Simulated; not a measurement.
# Tc of ScSiB in the AlB2 type from its phonons, part 2 of 2

Aim: the phonon-mediated transition temperature of ScSiB in the AlB2 type at ambient pressure, over a range of μ*. The cell shown first is a relaxed one, from steps not shown here.

DFT PBE, scalar-relativistic, plane waves, PAW; PAW set soft_1.

So far, log mean phonon energy ħω_log (meV): step 2 (coupling and resistivity: q 3×3×2, k 9×9×6, scattering …) 33.6.

The structure was built from a prototype and need not be the compound's stable phase.

## 3. Coupling and resistivity: scattering mesh 18×18×16

The next rung changes the scattering mesh, which samples the Fermi surface.

Contents of input.yaml:

```yaml
crystal:
  lattice:
    - [3.4767472544, 0.0, 0.0]
    - [-1.7383736272, 3.0109514449, 0.0]
    - [0.0, 0.0, 3.738589234]
  atoms:
    - { symbol: Sc, position: [0.0, 0.0, 0.0] }
    - { symbol: B, position: [0.3333333333, 0.6666666667, 0.5] }
    - { symbol: Si, position: [0.6666666667, 0.3333333333, 0.5] }
kpoints:
  mp_grid: { grid: [9, 9, 6] }
hamiltonian:
  xc: pbe
  pseudopotentials: { kind: paw, paw: { folder: soft_1 } }
scf:
  occupations: { method: methfessel_paxton, width: 0.2 }
output:
  eigenvalues: true
phonons:
  method: dfpt
  qmesh: [3, 3, 2]
  temperatures: { t_max: 1000, t_step: 50 }
  qpath:
    path:
      - [[0.0, 0.0, 0.0], [0.5, 0.0, 0.0], [0.33333333, 0.33333333, 0.0], [0.0, 0.0, 0.0], [0.0, 0.0, 0.5], [0.5, 0.0, 0.5], [0.33333333, 0.33333333, 0.5], [0.0, 0.0, 0.5]]
      - [[0.5, 0.0, 0.5], [0.5, 0.0, 0.0]]
      - [[0.33333333, 0.33333333, 0.5], [0.33333333, 0.33333333, 0.0]]
    npoints: 10
  electrical_resistivity:
    mesh: [18, 18, 16]
    temperatures: [20.0, 50.0, 77.0, 100.0, 150.0, 200.0, 300.0, 400.0, 600.0, 800.0]
  superconductivity: { mesh: [18, 18, 16] }
```

Started as:

```sh
> dft run input.yaml --threads 4 --pin off --max-ram 12288MiB --backend cpu --events-out ev --progress --plain --runs-dir out
```

Numbers of over 12 decimals in the logs are rounded to 6 here.

Log:

```text
[...]
Crystal: 3 atoms, lattice volume = 39.137 Å³
Basis set: ecut = 420 eV, 775 PW (Γ), exchange–correlation on 48×48×50 points (8 copies of the dense FFT grid, shifted against one another)
Bands: 13, of which v1, the nominal top of the filled ones, is band 9 counted from 1 (8 counted from 0)
Symmetry: 12 space group operations
k-points: 48 of 486 (time reversal used)
[...]
SCF iter   1: F=—  HF=-2929.915390 eV  |F-HF|=—  |Δ(HF+E_count)|=         —  Δρ=4.95e-2  dr2=1.44e0  ethr=3.10e-3  ⟨swp⟩=5.0  Hψ=3649  notcnv=0
[...]
SCF iter   9: F=-2929.511449 eV  HF=-2929.511449 eV  |F-HF|=0.00e0  |Δ(HF+E_count)|=  4.37e-11  S|Δr|=    0.00e0  Δρ=8.52e-8  dr2=1.26e-12  ethr=1.00e-12  ⟨swp⟩=5.7  Hψ=2448  notcnv=0
SCF 1 converged in 9 iterations: F = -2929.511449 eV  dr2 = 1.26e-12
[...]
SCF iter   3: F=-2929.511449 eV  HF=-2929.511449 eV  |F-HF|=4.55e-13  |Δ(HF+E_count)|=  3.64e-12  S|Δr|=    0.00e0  Δρ=9.71e-8  dr2=1.66e-12  ethr=1.00e-12  ⟨swp⟩=1.3  Hψ=1571  notcnv=0
SCF 2 converged in 3 iterations: F = -2929.511449 eV  dr2 = 1.66e-12
[...]
NSCF: frozen V_eff on 48 k-points
[...]
SCF iter   1: F=—  HF=-2929.915390 eV  |F-HF|=—  |Δ(HF+E_count)|=         —  Δρ=4.95e-2  dr2=1.44e0  ethr=3.10e-3  ⟨swp⟩=5.0  Hψ=3649  notcnv=0
[...]
SCF iter   9: F=-2929.511449 eV  HF=-2929.511449 eV  |F-HF|=0.00e0  |Δ(HF+E_count)|=  4.37e-11  S|Δr|=    0.00e0  Δρ=8.48e-8  dr2=1.25e-12  ethr=1.00e-12  ⟨swp⟩=3.0  Hψ=1461  notcnv=0
SCF 3 converged in 9 iterations: F = -2929.511449 eV  dr2 = 1.25e-12
[...]
SCF converged after 9 iterations
[...]
Free energy (F): -2929.511449 eV
[...]
Internal energy: -2929.511135 eV  (E = F + TS)
E sigma→0 (E₀):  -2929.511371 eV
Entropy (-TS):   -0.000315 eV (-0.105 meV/atom)
Fermi energy:    12.231489 eV
[...]
--- Band table (eV; the first three rows and the last of 48) ---
  k-point 0: bands = [... 5 lower, 9.1830, 9.3943, 9.3943, 10.4525, 14.3048, 14.3048, 14.3845, 14.3845]
  k-point 1: bands = [... 5 lower, 7.6752, 9.5606, 9.5606, 11.8199, 13.1194, 13.1194, 14.6334, 14.6334]
  k-point 2: bands = [... 5 lower, 5.9976, 9.9657, 9.9657, 12.3191, 12.3191, 13.3127, 13.6744, 13.6744]
  k-point 47: bands = [... 5 lower, 3.5142, 6.2994, 8.9181, 9.2310, 14.6716, 15.2485, 15.4174, 15.8402]
[...]
ASR residual: 3.630e-5 → 0.000e0 eV/Å²; symmetrization residual: 2.475e-7 eV/Å²
  ASR residual per site (eV/Å²): 3.63e-5 3.59e-5 3.30e-5
  Γ frequencies (cm⁻¹): 0.00 0.00 0.00 210.71 323.86 323.86 359.00 718.11 718.11
--- Phonons (arbitrary-q DFPT): 6 irreducible q on the 3×3×2 mesh ---
[...]
interpolated dispersion: 93 rows × 9 modes
[...]
--- Electrical resistivity: potentials and phonons of a 3×3×2 supercell ---
[...]
at the Fermi level of each mesh (of a tensor a third of its trace):
[...]
18×18×16                     0.3345              2.9086    0.2289    0.2420          32.511
          9×9×8                     0.1785              2.7741    0.1148    0.1208          33.658
  resistivity on the deck's mesh, µΩ·cm:
[...]
20.00     3.1032e-3              no     2.8076e-3     2.8075e-3     3.6946e-3       1.2477e-2         3.7709e-3
     50.00     1.8990e-1              no     1.7163e-1     1.7163e-1     2.2642e-1       3.9403e-1         1.9414e-1
     77.00      1.1477e0              no      1.0142e0      1.0142e0      1.4146e0        1.7575e0          1.1490e0
    100.00      2.6878e0              no      2.3432e0      2.3432e0      3.3770e0        3.5731e0          2.6832e0
    150.00      7.2948e0              no      6.2503e0      6.2503e0      9.3837e0        8.3716e0          7.3015e0
    200.00      1.2377e1              no      1.0532e1      1.0532e1      1.6066e1        1.3459e1          1.2417e1
    300.00      2.2199e1              no      1.8818e1      1.8818e1      2.8961e1        2.3547e1          2.2290e1
    400.00      3.1220e1              no      2.6403e1      2.6403e1      4.0855e1        3.3352e1          3.1325e1
    600.00      4.7442e1              no      3.9803e1      3.9803e1      6.2720e1        5.2762e1          4.7487e1
    800.00      6.2333e1              no      5.1732e1      5.1732e1      8.3534e1        7.3148e1          6.2224e1
[...]
vibrations of 18 cells: unjudged by the run; compare a larger repeat
[...]
--- Superconductivity: potentials and phonons of a 3×3×2 supercell ---
           mesh         λ    ħω_log (meV)  μ* declared at (meV)
       18×18×16    0.2289          32.511               45.814
          9×9×8    0.1148          33.658               43.666
  λ by the species' shares of the modes' patterns: Sc 0.0991, B 0.0651, Si 0.0647
[...]
0.08      0.029         0.029    none_found    none_found    none_found    none_found     none_found
      0.10      0.005         0.005    none_found    none_found    none_found    none_found     none_found
      0.12      0.000         0.000    none_found    none_found    none_found    none_found     none_found
      0.13      0.000         0.000    none_found    none_found    none_found    none_found     none_found
      0.14      0.000         0.000    none_found    none_found    none_found    none_found     none_found
      0.16      0.000         0.000    none_found    none_found    none_found    none_found     none_found
      0.20      0.000         0.000    none_found    none_found    none_found    none_found     none_found
  none_found: no transition down to 0.1 K
[...]
vibrations of 18 cells: unjudged by the run; compare a larger repeat
[...]
```

Wall time 83 s (4 threads of INTEL XEON PLATINUM 8581C at 2.10GHz (Emerald Rapids), shared host); peak memory 1.2 GiB.

This step gave:

```
resistivity at 300 K                 : 22.2 μΩ cm, mean of the axes
coupling constant λ                  : 0.2289
density of states at the Fermi level : 0.3345 states/eV a spin and cell
log mean phonon energy ħω_log        : 32.51 meV
transport coupling constant λ_tr     : 0.2376, 0.2376, 0.251 (xx, yy, zz)
Drude plasma energy                  : 3.062, 3.062, 2.575 eV (xx, yy, zz)
resistivity times mean free path     : 30.36, 30.36, 35.52 × 10⁻¹⁶ Ω m² (xx, yy, zz)
second-moment phonon energy ħω₂      : 45.81 meV
```

An empty cell: under 1 mK by a formula, or no transition down to the floor of the Eliashberg search. Transition temperatures:

| μ* | McMillan Tc (K) | Allen–Dynes Tc (K) |
| --- | --- | --- |
| 0.08 | 0.029 | 0.0292 |
| 0.1 | 0.00456 | 0.00459 |
| 0.12 | - | - |
| 0.13 | - | - |
| 0.14 | - | - |
| 0.16 | - | - |
| 0.2 | - | - |

Between step 2 and this run (scattering mesh 18×18×16) the value for the log mean phonon energy ħω_log moves from 33.6 meV to 32.5 meV (-3 %).

## 4. Resistivity: q 3×3×3, k 9×9×9, scattering 18×18×12

The next rung changes the q mesh, which sets the reach of the force constants and couplings; the k mesh of the density and its response; the scattering mesh, which samples the Fermi surface; the phonon self-energy between the q points, now taken in.

Changes to input.yaml since step 3:

```diff
@@ -10,3 +10,3 @@
 kpoints:
-  mp_grid: { grid: [9, 9, 6] }
+  mp_grid: { grid: [9, 9, 9] }
 hamiltonian:
@@ -20,3 +20,3 @@
   method: dfpt
-  qmesh: [3, 3, 2]
+  qmesh: [3, 3, 3]
   temperatures: { t_max: 1000, t_step: 50 }
@@ -29,4 +29,4 @@
   electrical_resistivity:
-    mesh: [18, 18, 16]
+    mesh: [18, 18, 12]
     temperatures: [20.0, 50.0, 77.0, 100.0, 150.0, 200.0, 300.0, 400.0, 600.0, 800.0]
-  superconductivity: { mesh: [18, 18, 16] }
+  superconductivity: { mesh: [18, 18, 12] }
```

Log:

```text
[...]
Crystal: 3 atoms, lattice volume = 39.137 Å³
Basis set: ecut = 420 eV, 775 PW (Γ), exchange–correlation on 48×48×50 points (8 copies of the dense FFT grid, shifted against one another)
Bands: 13, of which v1, the nominal top of the filled ones, is band 9 counted from 1 (8 counted from 0)
Symmetry: 12 space group operations
k-points: 60 of 729 (time reversal used)
[...]
SCF iter   1: F=—  HF=-2929.915775 eV  |F-HF|=—  |Δ(HF+E_count)|=         —  Δρ=4.95e-2  dr2=1.45e0  ethr=3.10e-3  ⟨swp⟩=5.0  Hψ=4579  notcnv=0
[...]
SCF iter   9: F=-2929.510821 eV  HF=-2929.510821 eV  |F-HF|=4.55e-13  |Δ(HF+E_count)|=  5.09e-11  S|Δr|=    0.00e0  Δρ=8.39e-8  dr2=1.32e-12  ethr=1.00e-12  ⟨swp⟩=5.8  Hψ=3081  notcnv=0
SCF 1 converged in 9 iterations: F = -2929.510821 eV  dr2 = 1.32e-12
[...]
SCF iter   3: F=-2929.510821 eV  HF=-2929.510821 eV  |F-HF|=0.00e0  |Δ(HF+E_count)|=  3.64e-12  S|Δr|=    0.00e0  Δρ=9.53e-8  dr2=2.14e-12  ethr=1.00e-12  ⟨swp⟩=1.0  Hψ=1800  notcnv=0
SCF 2 converged in 3 iterations: F = -2929.510821 eV  dr2 = 2.14e-12
[...]
SCF iter   1: F=—  HF=-2929.915775 eV  |F-HF|=—  |Δ(HF+E_count)|=         —  Δρ=4.95e-2  dr2=1.45e0  ethr=3.10e-3  ⟨swp⟩=5.0  Hψ=4579  notcnv=0
[...]
SCF iter   9: F=-2929.510821 eV  HF=-2929.510821 eV  |F-HF|=9.09e-13  |Δ(HF+E_count)|=  5.09e-11  S|Δr|=    0.00e0  Δρ=8.36e-8  dr2=1.31e-12  ethr=1.00e-12  ⟨swp⟩=3.0  Hψ=1819  notcnv=0
SCF 3 converged in 9 iterations: F = -2929.510821 eV  dr2 = 1.31e-12
[...]
SCF converged after 9 iterations
[...]
Free energy (F): -2929.510821 eV
[...]
Internal energy: -2929.510611 eV  (E = F + TS)
E sigma→0 (E₀):  -2929.510769 eV
Entropy (-TS):   -0.000210 eV (-0.070 meV/atom)
Fermi energy:    12.262306 eV
[...]
--- Band table (eV; the first three rows and the last of 60) ---
  k-point 0: bands = [... 5 lower, 9.1833, 9.3951, 9.3951, 10.4526, 14.3045, 14.3045, 14.3853, 14.3853]
  k-point 1: bands = [... 5 lower, 8.3036, 9.4706, 9.4706, 11.2637, 13.5040, 13.5040, 14.7599, 14.7768]
  k-point 2: bands = [... 5 lower, 7.0606, 9.6811, 9.6811, 12.3577, 12.7871, 12.7871, 14.3548, 14.3548]
  k-point 59: bands = [... 5 lower, 3.5149, 6.2618, 8.9509, 9.2545, 14.7111, 15.2482, 15.4252, 15.7695]
[...]
ASR residual: 4.394e-5 → 0.000e0 eV/Å²; symmetrization residual: 2.516e-7 eV/Å²
  ASR residual per site (eV/Å²): 2.56e-5 4.39e-5 3.28e-5
  Γ frequencies (cm⁻¹): 0.00 0.00 0.00 207.02 323.70 323.70 356.46 716.96 716.96
--- Phonons (arbitrary-q DFPT): 6 irreducible q on the 3×3×3 mesh ---
[...]
interpolated dispersion: 93 rows × 9 modes
[...]
--- Electrical resistivity: potentials and phonons of a 3×3×3 supercell ---
[...]
at the Fermi level of each mesh (of a tensor a third of its trace):
[...]
18×18×12                     0.2795              2.9205    0.1886    0.2001          33.272
          9×9×6                     0.2008              3.1011    0.1332    0.1396          34.539
  resistivity on the deck's mesh, µΩ·cm:
[...]
20.00     2.4259e-3              no     2.0652e-3     2.0652e-3     3.1474e-3       9.4487e-3         2.7800e-3
     50.00     1.7747e-1              no     1.5110e-1     1.5110e-1     2.3021e-1       3.4635e-1         1.8075e-1
     77.00      1.1025e0              no     9.2087e-1     9.2087e-1      1.4658e0        1.6076e0          1.1011e0
    100.00      2.5989e0              no      2.1457e0      2.1457e0      3.5053e0        3.3304e0          2.5905e0
    150.00      7.0783e0              no      5.7553e0      5.7553e0      9.7242e0        7.9969e0          7.0807e0
    200.00      1.2038e1              no      9.7264e0      9.7264e0      1.6660e1        1.3041e1          1.2071e1
    300.00      2.1745e1              no      1.7466e1      1.7466e1      3.0303e1        2.3159e1          2.1819e1
    400.00      3.0784e1              no      2.4562e1      2.4562e1      4.3230e1        3.3064e1          3.0856e1
    600.00      4.7258e1              no      3.7053e1      3.7053e1      6.7669e1        5.2822e1          4.7223e1
    800.00      6.2539e1              no      4.8183e1      4.8183e1      9.1252e1        7.3649e1          6.2272e1
[...]
vibrations of 27 cells: unjudged by the run; compare a larger repeat
[...]
at the force constants' own smearing the fine mesh and the k-points of their solves give squared frequencies that differ by 2.8 % of the larger at the most, at (0, 0.3333, 0)
--- Superconductivity: potentials and phonons of a 3×3×3 supercell ---
           mesh         λ    ħω_log (meV)  μ* declared at (meV)
       18×18×12    0.1886          33.272               45.909
          9×9×6    0.1332          34.539               43.178
  λ by the species' shares of the modes' patterns: Sc 0.0816, B 0.0548, Si 0.0522
[...]
0.08      0.001         0.001    none_found    none_found    none_found    none_found     none_found
      0.10      0.000         0.000    none_found    none_found    none_found    none_found     none_found
      0.12      0.000         0.000    none_found    none_found    none_found    none_found     none_found
      0.13      0.000         0.000    none_found    none_found    none_found    none_found     none_found
      0.14      0.000         0.000    none_found    none_found    none_found    none_found     none_found
      0.16      0.000         0.000    none_found    none_found    none_found    none_found     none_found
      0.20          -             -    none_found    none_found    none_found    none_found     none_found
  none_found: no transition down to 0.1 K
[...]
vibrations of 27 cells: unjudged by the run; compare a larger repeat
[...]
```

The job ended after 4 min (4 threads; peak memory 3.7 GiB).

This step gave:

| Item | Value |
| --- | --- |
| zero point energy | 0.2100 eV/cell |
| highest frequency, solved or plainly interpolated | 737.8 cm⁻¹ |
| resistivity at 300 K | 21.75 μΩ cm, mean of the axes |
| coupling constant λ | 0.1886 |
| density of states at the Fermi level | 0.2795 states/eV a spin and cell |
| log mean phonon energy ħω_log | 33.27 meV |
| transport coupling constant λ_tr | 0.1966, 0.1966, 0.2071 (xx, yy, zz) |
| Drude plasma energy | 3.123, 3.123, 2.465 eV (xx, yy, zz) |
| resistivity times mean free path | 29.05, 29.05, 41.01 × 10⁻¹⁶ Ω m² (xx, yy, zz) |
| second-moment phonon energy ħω₂ | 45.91 meV |

An empty cell: under 1 mK by a formula, or no transition down to the floor of the Eliashberg search. Transition temperatures:

| μ* | McMillan Tc (K) | Allen–Dynes Tc (K) |
| --- | --- | --- |
| 0.08 | 0.00125 | 0.00126 |
| 0.1 | - | - |
| 0.12 | - | - |
| 0.13 | - | - |
| 0.14 | - | - |
| 0.16 | - | - |
| 0.2 | - | - |

The Eliashberg function α²F has structure finer than the step of the table below, so its rows give means over 2.5 meV, whole bins alone (the curve runs from 0.358 to 91.3 meV). Peaks (meV: height): α²F 22.55: 0.156, 27.56: 0.188, 39.73: 0.226, 89.83: 0.912; α²F tr 22.55: 0.197, 27.56: 0.232, 29.70: 0.221, 39.73: 0.211, 89.83: 0.582.

Table of Eliashberg function α²F by phonon energy; means over each step:

```csv
phonon energy (meV),α²F,α²F tr
2.5,4.6e-5,1.1e-5
5.0,0.00110,4.7e-4
7.5,0.00413,0.00194
10.0,0.00792,0.00381
12.5,0.0111,0.00498
15.0,0.0135,0.00581
17.5,0.0153,0.00809
20.0,0.0207,0.0157
22.5,0.0807,0.101
25.0,0.0381,0.0523
27.5,0.129,0.160
30.0,0.126,0.171
32.5,0.0382,0.0588
35.0,0.0377,0.0532
37.5,0.0736,0.0685
40.0,0.154,0.157
42.5,0.110,0.124
45.0,0.0416,0.0468
47.5,0.00579,0.0108
50.0,0.00383,0.00617
52.5,0.00470,0.00649
55.0,0.00752,0.00959
57.5,0.0157,0.0232
60.0,0.00522,0.00745
62.5,0,0
65.0,0,0
67.5,0,0
70.0,0,0
72.5,0,0
75.0,0,0
77.5,0.00362,0.00786
80.0,0.0165,0.0257
82.5,0.0215,0.0316
85.0,0.0149,0.0250
87.5,0.0507,0.0529
90.0,0.432,0.292
```

The Eliashberg function α²F has structure finer than the step of the table below, so its rows give means over 2.5 meV, whole bins alone (the curve runs from 0.358 to 91.3 meV). Peaks (meV: height): α²F 22.55: 0.156, 27.56: 0.188, 39.73: 0.226, 89.83: 0.912; Sc 22.55: 0.110, 27.56: 0.137, 29.70: 0.141, 39.73: 0.0607; B 39.73: 0.0869, 89.83: 0.686; Si 22.55: 0.0448, 39.73: 0.0785, 89.83: 0.226.

Table of Eliashberg function α²F by phonon energy; means over each step:

```
phonon energy (meV)      α²F       Sc        B       Si
                2.5   4.6e-5   3.5e-5        0   1.1e-5
                5.0  0.00110   6.0e-4   1.5e-4   3.8e-4
                7.5  0.00413  0.00226   5.0e-4  0.00137
               10.0  0.00792  0.00440   9.2e-4  0.00259
               12.5   0.0111  0.00631  0.00122  0.00358
               15.0   0.0135  0.00790  0.00138  0.00427
               17.5   0.0153  0.00924  0.00141  0.00464
               20.0   0.0207   0.0132  0.00152  0.00594
               22.5   0.0807   0.0562  0.00179   0.0227
               25.0   0.0381   0.0275  0.00244  0.00815
               27.5    0.129   0.0931   0.0173   0.0184
               30.0    0.126   0.1000   0.0190  0.00736
               32.5   0.0382  0.00924   0.0224  0.00646
               35.0   0.0377  0.00388   0.0237   0.0101
               37.5   0.0736   0.0174   0.0312   0.0250
               40.0    0.154   0.0386   0.0592   0.0559
               42.5    0.110   0.0316   0.0175   0.0613
               45.0   0.0416   0.0130  0.00561   0.0230
               47.5  0.00579   8.7e-4   9.9e-4  0.00392
               50.0  0.00383   3.1e-4   6.3e-4  0.00290
               52.5  0.00470   3.0e-4   6.6e-4  0.00376
               55.0  0.00752   3.9e-4   7.7e-4  0.00634
               57.5   0.0157   7.3e-4   6.9e-4   0.0143
               60.0  0.00522   2.8e-4   1.2e-4  0.00479
               62.5        0        0        0        0
               65.0        0        0        0        0
               67.5        0        0        0        0
               70.0        0        0        0        0
               72.5        0        0        0        0
               75.0        0        0        0        0
               77.5  0.00362        0  0.00354   8.1e-5
               80.0   0.0165        0   0.0156   8.7e-4
               82.5   0.0215        0   0.0197  0.00185
               85.0   0.0149        0   0.0129  0.00194
               87.5   0.0507   7.0e-6   0.0384   0.0123
               90.0    0.432   1.1e-4    0.325    0.106
```

## 5. Summary of results

```json
{
  "meshes": "q 3×3×3, k 9×9×9, scattering 18×18×12",
  "coupling constant λ": "0.189",
  "log mean phonon energy ħω_log": "33.3 meV"
}
```

In the last run (PBE, q 3×3×3, k 9×9×9, scattering 18×18×12), with λ = 0.19 and ħω_log = 33.3 meV, Tc at μ* = 0.13 is under 1 mK by the formulas. In that run Allen and Dynes's formula gives no transition above 0.05 K at μ* = 0.10 or more. By the run's own test λ is not converged in the fine mesh: it moves by 29 % between the two finest, and by up to 50 % in the other runs. The run's transport test calls it not converged in the mesh; ρ(300 K) moves by 36 % in the component that moves most. Over the runs, λ takes the values 0.163, 0.229 and 0.189, in the order shown. The structure is a hand-built model. The compound is a prototype filled by a generator; whether it can be made, and whether it orders so, was not tested. μ* is a typed number, phonons are harmonic, and spin fluctuations are left out; with λ this near or under μ*(1 + 0.62 λ), the formulas give Tc only to its order of magnitude, or none.

[Logs are printed without paths, hosts, clocks, repeated set-up lines and the standing remarks that a program may print on its own settings, such as how far it seeks lower states.]

[Hosts, paths, dates, database ids (printed as entryN), source tags and the programs' standing remarks are cut or masked in the printed files.]
